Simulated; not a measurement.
# 1T-ZrS2 bilayer (AB) in a perpendicular field, part 4 of 4

Wanted: the out-of-plane response of the 1T-ZrS2 bilayer (AB). A positive field points along +c.

Plane-wave DFT, PBEsol-D3(BJ), built-in PAW (the session's first sound run).

So far, equivalent conductor thickness p/(ε₀AE) (Å): step 8 (response, atoms held, PBEsol D3(BJ)) 9.65; step 11 (ions relaxed, PBEsol D3(BJ)) 9.92; step 14 (LDA) 9.71; step 17 (PBE) 9.62.

## Step 18: Same geometry, cutoff 500 eV, functional r2SCAN

This step: plane-wave DFT, r2SCAN, built-in PAW.

The geometry is kept and the functional is r2SCAN; other changes against the main runs: SCF threshold 1.0e-10 → 1.0e-09 eV, cutoff 420 → 500, k-mesh 18×18×1 → 6×6×1 and no dispersion term, which doesn't act on the electrons.

Contents of input.yaml:

```yaml
crystal:
  lattice:
    - [3.5982807871, 0.0, 0.0]
    - [-1.7991403936, 3.1162025716, 0.0]
    - [0.0, 0.0, 26.6253495419]
  atoms:
    - { symbol: S, position: [0.6666666667, 0.3333333333, 0.3380237313] }
    - { symbol: Zr, position: [0.0, 0.0, 0.3928415696] }
    - { symbol: S, position: [0.3333333333, 0.6666666667, 0.4475208653] }
    - { symbol: S, position: [0.0, 0.0, 0.5524791347] }
    - { symbol: Zr, position: [0.3333333333, 0.6666666667, 0.6071584304] }
    - { symbol: S, position: [0.6666666667, 0.3333333333, 0.6619762687] }
kpoints:
  mp_grid: { grid: [6, 6, 1] }
hamiltonian:
  xc: r2scan
scf:
  occupations: { method: fermi_dirac, width: 0.05 }
  convergence: { dr2_threshold: 1.0e-09 }
efield:
  axis: 3
  dipole_correction: true
  ramp_position: 0.97
  ramp_width: 0.06
  amplitude: 0.1
output:
  write_potential: true
  write_density: true
  volumetric_format: npy
```

The run is started by

```console
dft run input.yaml --threads 4 --pin off --max-ram 6144MiB --backend cpu --events-out ev --progress --plain --runs-dir out
```

Numbers of over 12 decimals in the logs are rounded to 6 here.

The program printed:

```text
[...]
Crystal: 6 atoms, lattice volume = 298.549 Å³
Basis set: ecut = 500 eV, 7669 PW (Γ), exchange–correlation on 108×108×800 points (64 copies of the dense FFT grid, shifted against one another)
Bands: 30, of which v1, the nominal top of the filled ones, is band 24 counted from 1 (23 counted from 0)
Symmetry: 6 space group operations
k-points: 7 of 36 (time reversal used)
[...]
k-point 0: bands = [... 20 lower, -0.6369, -0.6369, -0.4850, -0.4850, 1.4064, 1.4064, 1.5039, 1.5039, ... 2 higher]
  k-point 1: bands = [... 20 lower, -1.2816, -1.2355, -1.0667, -0.7152, 1.3585, 1.5436, 2.1830, 2.3018, ... 2 higher]
  k-point 2: bands = [... 20 lower, -1.6530, -1.5506, -1.4590, -1.3493, 0.8280, 1.1854, 3.0229, 3.1423, ... 2 higher]
  k-point 6: bands = [... 20 lower, -2.5993, -2.4755, -1.9797, -1.9435, 2.2778, 2.3694, 2.9107, 3.0120, ... 2 higher]
[key lines of the parts left out:]
SCF converged after 13 iterations
Free energy (F): -12023.836528 eV
Fermi energy:    0.042308 eV
Dipole field:    D = 0.035553 V/Å  (p = 0.058659 e·Å, saw-weighted, corrected)
```

Run time: 12 s. Hardware: 4 threads of Arm Neoverse N1, shared host; peak memory 1 GiB.

The dipole is 0.0587 e·Å.

## Step 19: Same geometry, cutoff 500 eV, functional r2SCAN (run 2)

The same run in the opposite field.

Edit input.yaml of step 18 so:

```diff
@@ -24,3 +24,3 @@
   ramp_width: 0.06
-  amplitude: 0.1
+  amplitude: -0.1
 output:
```

The program printed:

```text
[...]
Crystal: 6 atoms, lattice volume = 298.549 Å³
Basis set: ecut = 500 eV, 7669 PW (Γ), exchange–correlation on 108×108×800 points (64 copies of the dense FFT grid, shifted against one another)
Bands: 30, of which v1, the nominal top of the filled ones, is band 24 counted from 1 (23 counted from 0)
Symmetry: 6 space group operations
k-points: 7 of 36 (time reversal used)
[...]
k-point 0: bands = [... 20 lower, -0.6369, -0.6369, -0.4850, -0.4850, 1.4064, 1.4064, 1.5039, 1.5039, ... 2 higher]
  k-point 1: bands = [... 20 lower, -1.2816, -1.2355, -1.0666, -0.7152, 1.3585, 1.5436, 2.1830, 2.3018, ... 2 higher]
  k-point 2: bands = [... 20 lower, -1.6530, -1.5506, -1.4590, -1.3493, 0.8280, 1.1854, 3.0229, 3.1423, ... 2 higher]
  k-point 6: bands = [... 20 lower, -2.5993, -2.4755, -1.9797, -1.9435, 2.2779, 2.3694, 2.9107, 3.0120, ... 2 higher]
[key lines of the parts left out:]
SCF converged after 13 iterations
Free energy (F): -12023.836528 eV
Fermi energy:    0.042312 eV
Dipole field:    D = -0.035554 V/Å  (p = -0.058660 e·Å, saw-weighted, corrected)
```

It took 12 s on 4 threads; peak memory 1 GiB; 45 s of CPU time.

The dipole is -0.0587 e·Å.

## Step 20: Response at this level

This step: plane-wave DFT, r2SCAN, built-in PAW; response to a field along the normal, atoms held.

The induced dipole is that of a conductor 9.47 Å thick.

## Step 21: Same geometry, cutoff 420 eV, functional HSE06

This step: plane-wave DFT, HSE06, built-in PAW.

The geometry is kept and the functional is HSE06; other changes against the main runs: SCF threshold 1.0e-10 → 1.0e-09 eV, k-mesh 18×18×1 → 6×6×1 and no dispersion term, which doesn't act on the electrons.

Edit input.yaml of step 19 so:

```diff
@@ -15,3 +15,3 @@
 hamiltonian:
-  xc: r2scan
+  xc: hse06
 scf:
@@ -24,3 +24,3 @@
   ramp_width: 0.06
-  amplitude: -0.1
+  amplitude: 0.1
 output:
```

The program printed:

```text
[...]
Crystal: 6 atoms, lattice volume = 298.549 Å³
Basis set: ecut = 420 eV, 5777 PW (Γ)
Bands: 30, of which v1, the nominal top of the filled ones, is band 24 counted from 1 (23 counted from 0)
Symmetry: 6 space group operations
k-points: 7 of 36 (time reversal used)
[...]
k-point 0: bands = [... 20 lower, -0.9477, -0.9477, -0.7857, -0.7857, 1.6672, 1.6672, 1.7719]
  k-point 1: bands = [... 20 lower, -1.6533, -1.5815, -1.4007, -1.0528, 1.5757, 1.7713, 2.4878]
  k-point 2: bands = [... 20 lower, -2.0619, -1.9527, -1.8564, -1.7460, 0.9906, 1.3771, 3.4005]
  k-point 6: bands = [... 20 lower, -3.0812, -2.9478, -2.4557, -2.4210, 2.5769, 2.6742, 3.2576]
  guard bands above this table: 3 of the run's 30 bands. The solve was not asked for them (output.publish_guard_bands: true or output.eigenvalues: true publishes all)
[key lines of the parts left out:]
Free energy (F): -11992.435962 eV
Fermi energy:    -0.035400 eV
Dipole field:    D = 0.035218 V/Å  (p = 0.058106 e·Å, saw-weighted, corrected)
```

Elapsed: 66 s, on 4 threads; peak memory 3.6 GiB.

The dipole is 0.0581 e·Å.

## Step 22: Same geometry, cutoff 420 eV, functional HSE06 (run 2)

The same run in the opposite field.

Edit input.yaml of step 21 so:

```diff
@@ -24,3 +24,3 @@
   ramp_width: 0.06
-  amplitude: 0.1
+  amplitude: -0.1
 output:
```

The program printed:

```text
[...]
Crystal: 6 atoms, lattice volume = 298.549 Å³
Basis set: ecut = 420 eV, 5777 PW (Γ)
Bands: 30, of which v1, the nominal top of the filled ones, is band 24 counted from 1 (23 counted from 0)
Symmetry: 6 space group operations
k-points: 7 of 36 (time reversal used)
[...]
--- Band table (eV; the first three rows and the last of 7) ---
  k-point 0: bands = [... 20 lower, -0.9477, -0.9477, -0.7857, -0.7857, 1.6672, 1.6672, 1.7719]
  k-point 1: bands = [... 20 lower, -1.6533, -1.5815, -1.4007, -1.0528, 1.5757, 1.7713, 2.4878]
  k-point 2: bands = [... 20 lower, -2.0619, -1.9527, -1.8564, -1.7460, 0.9906, 1.3771, 3.4005]
  k-point 6: bands = [... 20 lower, -3.0812, -2.9478, -2.4557, -2.4210, 2.5769, 2.6742, 3.2576]
[...]
[key lines of the parts left out:]
Free energy (F): -11992.435962 eV
Fermi energy:    -0.035399 eV
Dipole field:    D = -0.035219 V/Å  (p = -0.058107 e·Å, saw-weighted, corrected)
```

Run time: 66 s. Hardware: 4 threads; peak memory 3.6 GiB.

The dipole is -0.0581 e·Å.

## Step 23: Comparing the runs

Times are for 4 threads of Arm Neoverse N1, shared host. The runs compared:

| no. | functional | field | dipole along the normal (e·Å) | time | memory (GiB) |
| --- | --- | --- | --- | --- | --- |
| 1 | lda | 0.1 V/Å | 0.06014 | 4.2 s | 0.51 |
| 2 | lda | -0.1 V/Å | -0.06014 | 4.2 s | 0.51 |
| 3 | pbe | 0.1 V/Å | 0.05961 | 4.4 s | 0.53 |
| 4 | pbe | -0.1 V/Å | -0.05962 | 4.5 s | 0.53 |
| 5 | r2scan | 0.1 V/Å | 0.05866 | 12 s | 1.0 |
| 6 | r2scan | -0.1 V/Å | -0.05866 | 12 s | 1.0 |
| 7 | hse06 | 0.1 V/Å | 0.05811 | 66 s | 3.6 |
| 8 | hse06 | -0.1 V/Å | -0.05811 | 66 s | 3.6 |

## Step 24: Response at this level

This step: plane-wave DFT, HSE06, built-in PAW; response to a field along the normal, atoms held.

The induced dipole is that of a conductor 9.38 Å thick.

## Step 25: The same run with other settings: efield.amplitude = 0.2

This step: plane-wave DFT, PBEsol-D3(BJ), built-in PAW.

A run with a changed input: it repeats the earlier run at 0.1 V/Å with efield.amplitude from 0.1 to 0.2.

Edit input.yaml of step 22 so:

```diff
@@ -13,8 +13,12 @@
 kpoints:
-  mp_grid: { grid: [6, 6, 1] }
+  mp_grid: { grid: [18, 18, 1] }
+  band_path:
+    path: [[0, 0, 0], [0.5, 0, 0], [0.33333333, 0.33333333, 0], [0, 0, 0]]
+    npoints: 16
 hamiltonian:
-  xc: hse06
+  xc: pbesol
+  dispersion: d3bj
 scf:
   occupations: { method: fermi_dirac, width: 0.05 }
-  convergence: { dr2_threshold: 1.0e-09 }
+  convergence: { dr2_threshold: 1.0e-10 }
 efield:
@@ -24,3 +28,3 @@
   ramp_width: 0.06
-  amplitude: -0.1
+  amplitude: 0.2
 output:
```

The program printed:

```text
[...]
Crystal: 6 atoms, lattice volume = 298.549 Å³
Basis set: ecut = 420 eV, 5777 PW (Γ)
Bands: 30, of which v1, the nominal top of the filled ones, is band 24 counted from 1 (23 counted from 0)
Symmetry: 6 space group operations
k-points: 37 of 324 (time reversal used)
[...]
SCF iter   1: F=—  HF=-11809.352268 eV  |F-HF|=—  |Δ(HF+E_count)|=         —  Δρ=3.22e-2  dr2=4.73e0  ethr=3.10e-3  p=0.133 e·Å  D=8.06e-2 V/Å  ΔV_dip=-2.15 eV  dr2_dipole=2.47e-3  V_vac-E_F(+/−)=8.70/6.01 eV  ⟨swp⟩=7.3  Hψ=5685  notcnv=0
[...]
SCF iter  14: F=-11807.820738 eV  HF=-11807.820738 eV  |F-HF|=0.00e0  |Δ(HF+E_count)|=  5.64e-11  Δρ=7.33e-8  dr2=3.25e-11  ethr=1.00e-12  p=0.120 e·Å  D=7.25e-2 V/Å  ΔV_dip=-1.93 eV  dr2_dipole=1.96e-13  V_vac-E_F(+/−)=7.35/4.44 eV  ⟨swp⟩=7.2  Hψ=3236  notcnv=0
SCF 1 converged in 14 iterations: F = -11807.820738 eV  dr2 = 3.25e-11
[...]
SCF converged after 14 iterations
Free energy (F): -11807.820738 eV
[...]
Internal energy: -11807.820698 eV  (E = F + TS)
E sigma→0 (E₀):  -11807.820718 eV
Entropy (-TS):   -0.000040 eV (-0.007 meV/atom)
Fermi energy:    0.088979 eV
Dipole field:    D = 0.072498 V/Å  (p = 0.119613 e·Å, saw-weighted, corrected)
Work function:   not extracted (applied field tilts the vacuum); planar V_es + V_field profile in the machine report
[...]
--- Band table (eV; the first three rows and the last of 37) ---
  k-point 0: bands = [... 20 lower, -0.4133, -0.4133, -0.2084, -0.2084, 1.2371, 1.2371, 1.4050, 1.4050, ... 2 higher]
  k-point 1: bands = [... 20 lower, -0.5667, -0.5253, -0.4472, -0.3177, 1.2840, 1.3672, 1.4560, 1.5394, ... 2 higher]
  k-point 2: bands = [... 20 lower, -1.0182, -0.7726, -0.5606, -0.4908, 1.2908, 1.4812, 1.6706, 1.8486, ... 2 higher]
  k-point 36: bands = [... 20 lower, -2.3670, -2.1518, -1.7296, -1.6697, 2.0601, 2.2195, 2.7090, 2.8037, ... 2 higher]
```

Wall time 28 s (4 threads); peak memory 0.74 GiB.

Numbers from this step:

```yaml
dipole_along_the_normal: 0.1196 e·Å
gap_along_the_path: 0.6449 eV
smallest_direct_gap_along_the_path: 1.445 eV
gap_the_smaller_of_path_and_mesh: 0.6449 eV
```

The electronic bands at the labelled points (eV, zero at the Fermi level of the run, which the smearing sets inside the gap):

| point | band 21 | band 22 | band 23 | band 24 | band 25 | band 26 | band 27 | band 28 |
| --- | --- | --- | --- | --- | --- | --- | --- | --- |
| Γ | -0.50 | -0.50 | -0.30 | -0.30 | 1.15 | 1.15 | 1.32 | 1.32 |
| halfway | -1.41 | -1.19 | -1.05 | -0.83 | 0.82 | 1.14 | 2.39 | 2.58 |
| M | -1.77 | -1.51 | -1.48 | -1.22 | 0.35 | 0.78 | 3.06 | 3.23 |
| halfway | -2.22 | -2.13 | -1.95 | -1.46 | 1.16 | 1.53 | 2.93 | 3.04 |
| K | -2.46 | -2.24 | -1.82 | -1.76 | 1.97 | 2.13 | 2.62 | 2.71 |
| halfway | -2.15 | -1.91 | -1.05 | -0.86 | 1.51 | 1.67 | 1.81 | 2.12 |
| Γ | -0.50 | -0.50 | -0.30 | -0.30 | 1.15 | 1.15 | 1.32 | 1.32 |

| quantity | this run | earlier run | difference |
| --- | --- | --- | --- |
| dipole along the normal (e·Å) | 0.1196 | 0.05980 | 0.060 |
| gap along the path (eV) | 0.6449 | 0.6878 | -0.043 |
| smallest direct gap along the path (eV) | 1.445 | 1.517 | -0.071 |

The applied field differs, and the slope found earlier predicts a dipole of 0.120 e·Å; this run gives 0.120 e·Å, in line with it.

Besides the dipole, what moves beyond 0.01 in its unit (for the dipole 0.5 % and 5e-5 e·Å): smallest direct gap along the path (-0.0714 eV) and gap along the path (-0.0429 eV).

## Step 26: The same run with other settings: efield.ramp_width = 0.15

Another changed input: it repeats the earlier run at 0.1 V/Å with efield.ramp_width from 0.06 to 0.15.

Edit input.yaml of step 25 so:

```diff
@@ -27,4 +27,4 @@
   ramp_position: 0.97
-  ramp_width: 0.06
-  amplitude: 0.2
+  ramp_width: 0.15
+  amplitude: 0.1
 output:
```

The program printed:

```text
[...]
Crystal: 6 atoms, lattice volume = 298.549 Å³
Basis set: ecut = 420 eV, 5777 PW (Γ)
Bands: 30, of which v1, the nominal top of the filled ones, is band 24 counted from 1 (23 counted from 0)
Symmetry: 6 space group operations
k-points: 37 of 324 (time reversal used)
[...]
SCF iter   1: F=—  HF=-11809.342239 eV  |F-HF|=—  |Δ(HF+E_count)|=         —  Δρ=3.22e-2  dr2=4.72e0  ethr=3.10e-3  p=0.066 e·Å  D=4.03e-2 V/Å  ΔV_dip=-1.07 eV  dr2_dipole=6.15e-4  V_vac-E_F(+/−)=8.05/6.93 eV  ⟨swp⟩=7.3  Hψ=5703  notcnv=0
[...]
SCF iter  17: F=-11807.811768 eV  HF=-11807.811768 eV  |F-HF|=2.36e-11  |Δ(HF+E_count)|=  7.28e-12  Δρ=9.31e-8  dr2=4.00e-11  ethr=1.00e-12  p=0.060 e·Å  D=3.62e-2 V/Å  ΔV_dip=-0.96 eV  dr2_dipole=3.79e-12  V_vac-E_F(+/−)=6.65/5.42 eV  ⟨swp⟩=6.8  Hψ=2743  notcnv=0
SCF 1 converged in 17 iterations: F = -11807.811768 eV  dr2 = 4.00e-11
[...]
SCF converged after 17 iterations
Free energy (F): -11807.811768 eV
[...]
Internal energy: -11807.811739 eV  (E = F + TS)
E sigma→0 (E₀):  -11807.811754 eV
Entropy (-TS):   -0.000029 eV (-0.005 meV/atom)
Fermi energy:    0.006237 eV
Dipole field:    D = 0.036242 V/Å  (p = 0.059795 e·Å, saw-weighted, corrected)
Work function:   not extracted (applied field tilts the vacuum); planar V_es + V_field profile in the machine report
[...]
--- Band table (eV; the first three rows and the last of 37) ---
  k-point 0: bands = [... 20 lower, -0.4582, -0.4582, -0.3145, -0.3145, 1.2023, 1.2023, 1.2885, 1.2885, ... 2 higher]
  k-point 1: bands = [... 20 lower, -0.6279, -0.5708, -0.5553, -0.4232, 1.2476, 1.3307, 1.3413, 1.4247, ... 2 higher]
  k-point 2: bands = [... 20 lower, -1.1169, -0.8190, -0.6653, -0.5725, 1.2482, 1.3727, 1.6320, 1.7360, ... 2 higher]
  k-point 36: bands = [... 20 lower, -2.3897, -2.2802, -1.7946, -1.7645, 2.0248, 2.1047, 2.6547, 2.7668, ... 2 higher]
```

The job ended after 30 s (4 threads; peak memory 0.73 GiB; 2 min of CPU time).

This step gave:

| Property | Result |
| --- | --- |
| dipole along the normal | 0.05980 e·Å |
| gap along the path | 0.6878 eV |
| smallest direct gap along the path | 1.517 eV |
| gap, the smaller of path and mesh | 0.6878 eV |

The electronic bands at the labelled points (eV, zero at the Fermi level of the run, which the smearing sets inside the gap):

| point | band 21 | band 22 | band 23 | band 24 | band 25 | band 26 | band 27 | band 28 |
| --- | --- | --- | --- | --- | --- | --- | --- | --- |
| Γ | -0.46 | -0.46 | -0.32 | -0.32 | 1.20 | 1.20 | 1.28 | 1.28 |
| halfway | -1.38 | -1.21 | -1.01 | -0.85 | 0.84 | 1.13 | 2.44 | 2.56 |
| M | -1.75 | -1.52 | -1.45 | -1.23 | 0.37 | 0.77 | 3.11 | 3.20 |
| halfway | -2.20 | -2.15 | -1.94 | -1.46 | 1.18 | 1.52 | 2.96 | 3.07 |
| K | -2.40 | -2.29 | -1.80 | -1.77 | 2.02 | 2.10 | 2.65 | 2.76 |
| halfway | -2.13 | -1.93 | -1.01 | -0.89 | 1.54 | 1.66 | 1.82 | 2.11 |
| Γ | -0.46 | -0.46 | -0.32 | -0.32 | 1.20 | 1.20 | 1.28 | 1.28 |

| quantity | this run | earlier run | difference |
| --- | --- | --- | --- |
| dipole along the normal (e·Å) | 0.05980 | 0.05980 | -1.1e-7 |
| gap along the path (eV) | 0.6878 | 0.6878 | 0 |
| smallest direct gap along the path (eV) | 1.517 | 1.517 | 0 |

Nothing in the table moves by 0.01 in its unit (for the dipole 0.5 % and 5e-5 e·Å).

## Step 27: Summary of results

| Item | Value |
| --- | --- |
| gap without field | 0.706 eV |
| ionisation energy, upper face | 6.28 eV |
| electron affinity, upper face | 5.58 eV |
| equivalent conductor thickness, atoms held | 9.65 Å |
| equivalent conductor thickness, atoms relaxed | 9.92 Å |
| equivalent conductor thickness, LDA | 9.71 Å |
| equivalent conductor thickness, PBE | 9.62 Å |
| equivalent conductor thickness, r2SCAN | 9.47 Å |
| equivalent conductor thickness, HSE06 | 9.38 Å |

**Reading.** The induced dipole equals that of a perfect conductor 9.65 Å thick, while the outer atoms lie 8.63 Å apart; an out-of-plane ε follows only once a thickness t is chosen, by 1 − 1/ε = 9.65 Å / t. The gap goes from 0.71 eV to 0.46 eV at 0.5 V/Å. Letting the atoms follow the field adds 0.27 Å to the equivalent conductor thickness: the ionic part of the response. Across the functionals the thickness runs from 9.38 to 9.71 Å; those runs use a coarser k-mesh, so they are to be compared with each other. With the field reversed the gap is 0.59 eV at -0.3 V/Å. Semilocal functionals give gaps that are too small, and excitons are not included. Spin-orbit coupling is left out. With this functional, D3(BJ) tends to leave the relaxed cell short of measured lattice constants, by some per cent.

[Logs are printed without paths, hosts, clocks, repeated set-up lines and the standing remarks that a program may print on its own settings, such as how far it seeks lower states.]

[Hosts, paths, dates, database ids (printed as entryN), source tags and the programs' standing remarks are cut or masked in the printed files.]

[Maps of the electrostatic potential energy from the program leave out the sawtooth potential of an applied field or a dipole correction, so their vacuum need not be flat; planar profiles and work functions include it.]
